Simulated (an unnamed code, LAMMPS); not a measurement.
# Glassy 96B2O3-4CaO (mol %) (117 atoms): cheaper and dearer calculations compared, part 2 of 2

Aim: see how far forces, energy, pressure and gap of glassy 96B2O3-4CaO (mol %) (117 atoms) move when the settings change, and what each change costs.

unnamed code; Kohn-Sham DFT, PBE, PAW (set soft_2), plane waves.

The cell: 46 B, 1 Ca and 70 O. The quench rate of 300 K/ps far exceeds what a furnace or splat quench reaches. The network of bonds at the start is that of the classical potential that made the cell. Only the Γ point is sampled, in a cell whose shortest periodic width is 11 Å.

So far. Step 8 (R2SCAN+rVV10 (500 eV)): Forces differ from the reference by 62 meV/Å r.m.s., 8.4 % of their size; the pressure by -4.4 GPa and the gap by +0.63 eV. It took 1.9 min and 9 cycles; the reference's time can't be set against it, since the two runs asked for unlike analyses. Step 9 (Spin polarised): Forces differ from the reference by 0.009 meV/Å r.m.s., 0.0012 % of their size. The run ended on the unpolarised solution; from a start without moments that doesn't show that none is preferred.

**10. Cost against change**

Differences are against the plane-wave reference (Kohn-Sham DFT, PBE, PAW (set soft_2), plane waves), whose r.m.s. force component is 0.739 eV/Å. Energies are set beside the reference only for runs with its functional, potentials and electron count. Times are for 4 threads of AMD EPYC 9R14 (Zen 4), shared host. The reference's time includes grids, which some other runs skip.

```
                        run  Δ force, r.m.s. (meV/Å)  share of r.m.s. force (%)  Δ energy (meV/atom)  Δ pressure (GPa)  Δ gap (eV)  cycles     time  host memory (GiB)
                  reference                        -                          -                    -                 -           -       9     18 s                1.9
          functional revPBE                     41.6                       5.62                    -              2.32      0.0761       9     15 s                1.9
           functional HSE06                      115                       15.6                    -             -4.45        1.85      16  3.3 min                4.4
own harder PAW set (930 eV)                     2.27                      0.307                    -             0.001      8.0e-4      12     50 s                5.7
            functional RPBE                     55.6                       7.52                    -              2.95      0.0841       9     16 s                1.9
      r2SCAN+rVV10 (500 eV)                     62.1                       8.40                    -             -4.42       0.631       9  1.9 min                5.1
           spin polarised §                    0.009                     0.0012                    0                 0           0      12     21 s                2.1
```

§ No starting moments were typed, so this run doesn't test for magnetism.

**11. The reference in detail**

The comparisons rest on this run, so its electronic structure is set out here.

Neighbours are counted within 1.83 Å (O-B), 2.93 Å (O-Ca).

Length of the force by element and coordination:

| element | coordination | atoms | mean length of the force (eV/Å) | spread | least | most |
| --- | --- | --- | --- | --- | --- | --- |
| B | all | 46 | 1.56 | 0.746 | 0.207 | 3.65 |
| B | 3 | 44 | 1.54 | 0.749 | 0.207 | 3.65 |
| B | 4 | 2 | 1.92 | 0.569 | 1.35 | 2.49 |
| Ca | all | 1 | 0.786 | 0 | 0.786 | 0.786 |
| O | all | 70 | 0.748 | 0.460 | 0.189 | 2.21 |
| O | 2 | 62 | 0.661 | 0.393 | 0.189 | 1.89 |
| O | 3 | 8 | 1.42 | 0.378 | 0.938 | 2.21 |

Intrinsic-atomic-orbital charges by element and coordination:

```csv
element,coordination,atoms,mean charge (e),spread,least,most
B,all,46,0.649,0.0264,0.542,0.686
B,3,44,0.653,0.0187,0.584,0.686
B,4,2,0.561,0.0187,0.542,0.580
Ca,all,1,1.82,0,1.82,1.82
O,all,70,-0.452,0.0386,-0.597,-0.409
O,2,62,-0.441,0.0164,-0.507,-0.409
O,3,8,-0.545,0.0359,-0.597,-0.485
```

Density of states as counts of states in windows of 1 eV (from the Fermi level), total and the larger projections:

```csv
from (eV),to (eV),total,O p,B p
-14,-11,0.0,0.0,0.0
-11,-10,10.9,7.9,0.4
-10,-9,28.9,20.5,2.4
-9,-8,30.8,21.3,5.5
-8,-7,50.9,34.6,14.2
-7,-6,18.4,12.5,5.3
-6,-5,16.2,11.0,4.6
-5,-4,33.9,24.7,7.9
-4,-3,51.3,41.7,7.5
-3,-2,70.8,64.7,3.8
-2,-1,76.1,73.0,1.7
-1,0,30.0,29.0,0.5
0,1,1.7,1.6,0.0
1,4,0.0,0.0,0.0
4,5,12.4,1.6,8.3
```

With fixed occupations the program's Fermi level is the highest filled level; weight inside the gap is the broadening of levels at its edges.

Between -26 and -14 eV lie 146 more states.

The levels nearest the highest filled one (over half full), pooled over k-points and spins:

```
level less the highest filled one (eV)  occupation
                                -0.513           2
                                -0.453           2
                                -0.359           2
                                -0.108           2
                               -0.0283           2
                                     0           2
                                  4.34           0
                                  4.42           0
                                  4.49           0
                                  4.68           0
                                  4.87           0
                                  4.93           0
```

Valence density in the bc plane at fractional x = 0.360, with atoms of B and O within 0.2 Å of it. It is the smooth field of the valence electrons, not physical close to the nuclei.

Ten steps, logarithmic in the rise over the least value, from '0' (0.0 e/Å³) to '9' (6.7 e/Å³), each cell a mean:
```
22211000123332100000000000011112
11221100123443210000000000000000
12333211124566431111111100000000
12343211124677643344332110000000
01222111123466543578753210000000
00111111111233323689974210000000
00001222110111112478753110000000
00012333211111101234421100000011
21112333234554210011100000001222
32111222346897421000000000012344
44321111247998521000000000012344
56653100135665321100000000001344
68985210012232223321000000000124
69985310000001234432111000000013
46765321000001234543343321100002
23455543100001234445787643221101
12346765310013566556899754455421
11235675310135787545788645688752
10123443200125776422344334699863
11001111000013443210111112578753
32100000000001111000000001245544
54210000000111000000000001234456
65310000012222100000000001234456
54321000013332100000000000122334
```
Columns run along b (11.2 Å), rows up along c (11.2 Å). Atoms in or near the plane, at fractional coordinates: B at (0.92, 0.11), B at (0.55, 0.32), B at (0.99, 0.55), O at (0.37, 0.57), O at (0.88, 0.22), O at (0.67, 0.30), O at (0.07, 0.45), O at (0.60, 0.76).

Electrostatic potential energy in the bc plane at fractional x = 0.360, with atoms of B and O within 0.2 Å of it. With pseudopotentials it is smooth inside the atoms' cores, unlike the true potential.

Ten even steps from '_' (-40 eV) to '@' (9 eV), each cell a mean:
```
@@@@@@@@@@@@@@@@@@@@@@%%@@@@@@@@@@@@@@@@@@@@@@@@@@@@@@@@@@@@@@@@
@@@@@@@@@@@@@@@@@@%%##**##%%@@@@@@@@@@@@@@@@@@@@@@@@@@@@@@@@@@@@
@@@@@@@@@@@@@@@@%%##==--++##%%@@@@@@@@@@@@@@@@@@@@@@@@@@@@@@@@@@
@@@@@@@@@@@@@@@@@@%%**++----**%%%%%%@@%%@@@@@@@@@@@@@@@@@@@@@@@@
@@@@@@@@@@@@@@@@@@@@%%%%**++##%%%%%%==::==##%%%%@@@@@@@@@@@@@@@@
@@@@@@@@@@@@@@@@@@@@@@@@@@@@@@@@%%##..____++%%%%@@@@@@@@@@@@@@@@
@@@@@@@@@@@@@@@@@@@@@@@@@@@@@@@@@@%%==::==##@@@@@@@@@@@@@@@@@@@@
@@@@@@@@@@@@@@@@@@@@@@@@@@@@@@@@@@@@@@@@@@@@@@@@@@@@@@@@@@@@@@@@
%%%%@@@@@@@@@@@@@@@@%%%%%%@@@@@@@@@@@@@@@@@@@@@@@@@@@@@@@@@@@@%%
--**%%@@@@@@@@@@%%%%++....==@@@@@@@@@@@@@@@@@@@@@@@@@@@@@@%%**--
__--##@@@@@@@@@@%%%%==____--%%@@@@@@@@@@@@@@@@@@@@@@@@@@@@##::__
..--++%%@@@@@@@@@@@@%%**++##@@@@@@@@@@@@@@@@@@@@@@@@@@@@@@%%==..
++____::%%@@@@@@@@@@@@@@@@@@@@@@@@@@@@@@@@@@@@@@@@@@@@@@@@@@%%##
**..__..##@@@@@@@@@@@@@@@@@@@@@@@@%%@@@@@@@@@@@@@@@@@@@@@@@@@@@@
@@**==--==##%%@@@@@@@@@@@@@@@@%%##****%%@@@@@@@@@@%%%%@@@@@@@@@@
@@%%==____==%%@@@@@@@@@@@@@@@@##--____==++----####**##%%@@@@@@@@
@@%%**--::==++%%@@@@@@@@@@@@%%**::____--..____----..==##%%@@@@@@
@@@@%%%%##++++%%@@@@@@@@@@%%--::==++++##++::--**++====::..==%%@@
@@@@@@@@@@@@@@@@@@@@@@@@@@%%==--**%%@@@@@@@@@@@@%%%%++____..##@@
@@@@@@@@@@@@@@@@@@@@@@@@@@@@@@%%@@@@@@@@@@@@@@@@@@@@%%==::--**%%
%%@@@@@@@@@@@@@@@@@@@@@@@@@@@@@@@@@@@@@@@@@@@@@@@@@@@@##--__..++
##%%@@@@@@@@@@@@@@@@@@@@@@@@@@@@@@@@@@@@@@@@@@@@@@@@@@##::____==
**%%@@@@@@@@@@@@@@@@@@@@@@@@@@@@@@@@@@@@@@@@@@@@@@@@@@%%**==++**
%%%%@@@@@@@@@@@@@@@@@@@@@@@@@@@@@@@@@@@@@@@@@@@@@@@@@@@@@@%%%%%%
```
Columns run along b (11.2 Å; values clipped at the 3rd and 97th percentile), rows up along c (11.2 Å). Atoms in or near the plane, at fractional coordinates: B at (0.92, 0.11), B at (0.55, 0.32), B at (0.99, 0.55), O at (0.37, 0.57), O at (0.88, 0.22), O at (0.67, 0.30), O at (0.07, 0.45), O at (0.60, 0.76).

Forces differ by site in this geometry: O atoms with 3 neighbours bear 1.4 eV/Å on average, against 0.66 eV/Å for those with 2. Mean intrinsic-atomic-orbital charges: B +0.65, Ca +1.82, O -0.45 e. The largest share in the top eV of filled states is O p (97 % of the projected weight), and in the lowest eV of empty states B p (73 % of the projected weight).

**12. Distances and neighbours**

These statistics describe the geometry on which the runs were made.

Density 1.96 g/cm³, 12.01 Å³ an atom.

Pair distribution functions g(r), in bins of 0.2 Å:

```
r (Å)  total   O-O   O-B  O-Ca   B-B  B-Ca  Ca-Ca
 1.30   3.98  0.00  8.45  0.00  0.00  0.00   0.00
 1.50   1.91  0.00  4.05  0.00  0.00  0.00   0.00
 1.70   0.00  0.00  0.00  0.00  0.00  0.00   0.00
 1.90   0.00  0.00  0.00  0.00  0.00  0.00   0.00
 2.10   0.00  0.00  0.00  0.00  0.00  0.00   0.00
 2.30   0.62  1.70  0.00  1.42  0.00  0.00   0.00
 2.50   1.65  3.92  0.09  8.81  0.64  1.83   0.00
 2.70   0.77  0.06  0.16  0.00  4.30  0.00   0.00
 2.90   0.38  0.48  0.25  0.00  0.37  4.26   0.00
 3.10   0.87  1.03  0.97  0.79  0.16  1.25   0.00
 3.30   1.07  1.10  1.18  0.00  0.72  2.30   0.00
 3.50   1.21  0.60  1.70  1.33  1.08  2.91   0.00
 3.70   1.45  0.80  2.17  0.61  0.81  1.73   0.00
 3.90   1.02  0.77  1.33  0.00  0.72  0.00   0.00
 4.10   1.09  1.07  0.99  1.44  1.44  0.00   0.00
 4.30   1.01  1.11  0.73  3.50  1.45  0.65   0.00
 4.50   1.07  1.50  0.86  0.81  0.83  0.00   0.00
 4.70   1.03  1.50  0.65  0.37  1.19  0.56   0.00
 4.90   0.94  0.97  0.90  0.67  1.08  0.50   0.00
 5.10   0.99  0.83  0.98  0.30  1.45  0.94   0.00
 5.30   0.96  0.96  1.02  0.00  0.82  1.28   0.00
 5.50   0.97  0.89  1.05  1.06  0.93  0.78   0.00
```

Bonds by pair of elements; cutoffs follow the first minimum of g(r), held within bounds set by covalent radii, and pairs that aren't listed don't count as bonded:

```csv
pair A-B,cutoff (Å),bonds,mean length (Å),spread (Å),shortest (Å),B about A,A about B
O-B,1.83,140,1.40,0.019,1.38,2,3.04
O-Ca,2.93,8,2.50,0.075,2.38,0.114,8
```

How many atoms have how many bonded neighbours:

```csv
element,mean,2,3,4,8
B,3.04,0,44,2,0
Ca,8,0,0,0,1
O,2.11,62,8,0,0
```

Bond angles (no mean is given where the spread exceeds 20°):

```csv
angle,count,mean (°),spread (°)
O-B-O,144,119,3.9
B-O-B,70,152,12.4
O-Ca-O,28,-,-
B-O-Ca,16,-,-
```

Oxygen atoms by the number of network formers (Si, P, Ge, B, Al, As, Ga) bound to them:

```csv
network formers bound to O,O atoms,per cent
0,0,0
1,0,0
2,70,100
```

Network units: each former by its oxygen neighbours and how many of them bridge to another former:

| former | O neighbours | bridging O | atoms |
| --- | --- | --- | --- |
| B | 3 | 3 | 44 |
| B | 4 | 4 | 2 |

Bond length by coordination (bonds to H left out):

| element | coordination | atoms | mean bond length (Å) |
| --- | --- | --- | --- |
| B | 3 | 44 | 1.40 |
| B | 4 | 2 | 1.47 |
| O | 2 | 62 | 1.40 |
| O | 3 | 8 | 1.78 |

Rings of the network by King's shortest-path rule, up to 12 atoms, one path for each pair of neighbours; H, halogens, alkali and alkaline-earth atoms are left out, and the last column divides by all other atoms, bonded or not:

```
ring size (atoms)  rings  per network atom
                8      1             0.009
               12      2             0.017
```

With the cutoffs above, 96 % of B atoms have 3, all Ca atoms have 8 and 89 % of O atoms have 2 bonded neighbours. The O-B-O angle averages 119° with a spread of 4°. 100 % of the oxygens bridge two formers (B) and 0 % are non-bridging. The commonest B unit has 3 oxygens, 3 of them shared with other formers (44 of 46 atoms). Rings of 12 atoms are the most common (67 % of those counted); sizes run from 8 to 12, where the search stops.

A closer look about O102, which has 3 bonded neighbours where the commonest count for O is 2: 13 atoms, nearest first, numbered in the order of the input, with positions taken from that point.

| atom | x | y | z | distance (Å) | bonds | intrinsic-atomic-orbital charge (e) | Fx | Fy | Fz (eV/Å) |
| --- | --- | --- | --- | --- | --- | --- | --- | --- | --- |
| O102 | 0.00 | 0.00 | 0.00 | 0.00 | 3 | -0.58 | 1.25 | 0.25 | 1.80 |
| B16 | 0.74 | 1.05 | 0.52 | 1.39 | 3 | 0.60 | -0.24 | 0.00 | -0.86 |
| B40 | -1.02 | -0.46 | -1.02 | 1.51 | 4 | 0.58 | 0.22 | 0.90 | -0.99 |
| Ca47 | -0.53 | -1.56 | 1.71 | 2.38 | 8 | 1.82 | -0.30 | 0.09 | -0.72 |
| O80 | -2.19 | 0.43 | -0.86 | 2.39 | 2 | -0.49 | -1.00 | 1.05 | -0.21 |
| O84 | -1.35 | -1.85 | -0.70 | 2.39 | 3 | -0.54 | 0.26 | -0.56 | 0.70 |
| O53 | -0.41 | -0.36 | -2.33 | 2.40 | 2 | -0.46 | 0.76 | 0.01 | -1.73 |
| O73 | 0.64 | 2.33 | -0.03 | 2.42 | 2 | -0.43 | 0.11 | 0.57 | -0.13 |
| O91 | 1.55 | 0.87 | 1.64 | 2.42 | 2 | -0.45 | -0.05 | 0.00 | 0.30 |
| O93 | -1.18 | 0.73 | 2.72 | 3.06 | 3 | -0.48 | 0.11 | -1.44 | 0.68 |
| O98 | 1.73 | -2.29 | 1.14 | 3.09 | 3 | -0.53 | -0.82 | 0.14 | -0.58 |
| B43 | -2.62 | 1.65 | -0.33 | 3.11 | 3 | 0.64 | 0.96 | -0.58 | -0.65 |
| O103 | -2.22 | 1.99 | 0.97 | 3.14 | 2 | -0.43 | 0.54 | 0.69 | 1.66 |

The column of bonds counts only the pairs O-B within 1.83 Å, O-Ca within 2.93 Å; other neighbours, such as metal atoms beside each other in a compound, aren't counted, and periodic images can show an atom twice.

**13. Outcome**

```json
{
 "free energy per atom": "-417.0868 eV/atom",
 "pressure": "-8.873 GPa",
 "r.m.s. force component": "0.7392 eV/Å",
 "gap (highest filled to lowest empty level)": "4.339 eV",
 "wall time of the 7 DFT runs": "7.2 min"
}
```

What this shows: Changes of model move the forces as follows: spin polarised (0.0012 %), own harder PAW set (930 eV) (0.31 %), functional revPBE (5.6 %), functional RPBE (7.5 %), r2SCAN+rVV10 (500 eV) (8.4 %) and functional HSE06 (16 %). No finished run tests a higher cutoff or a denser k-mesh on its own, so convergence there is open. The gap changes by +1.85 eV with HSE06.

The highest filled and lowest empty levels differ by 4.34 eV (at Γ alone); a semilocal functional tends to put such gaps too low. In a disordered cell it changes from sample to sample, and tail or defect levels can set it. Forces differ by site in this geometry: O atoms with 3 neighbours bear 1.4 eV/Å on average, against 0.66 eV/Å for those with 2. With the cutoffs above, 96 % of B atoms have 3, all Ca atoms have 8 and 89 % of O atoms have 2 bonded neighbours. 100 % of the oxygens bridge two formers (B) and 0 % are non-bridging.

What to keep in mind: In the spin-polarised runs the search for a state of lower energy was switched off. The geometry was minimised with a classical potential after classical dynamics and isn't relaxed at this level: its force components are 0.74 eV/Å r.m.s. The stress is far from hydrostatic: its diagonal is -7.0, -10.1, -9.6 GPa, compression counted positive. The classical run held zero pressure, yet DFT finds -8.9 GPa in this frame, which points to a density or bond lengths far off those of this functional.

[Logs are printed without paths, hosts, clocks, repeated set-up lines and the standing remarks that a program may print on its own settings, such as how far it seeks lower states.]

[Hosts, paths, dates, database ids (printed as entryN), source tags and the programs' standing remarks are cut or masked in the printed files.]
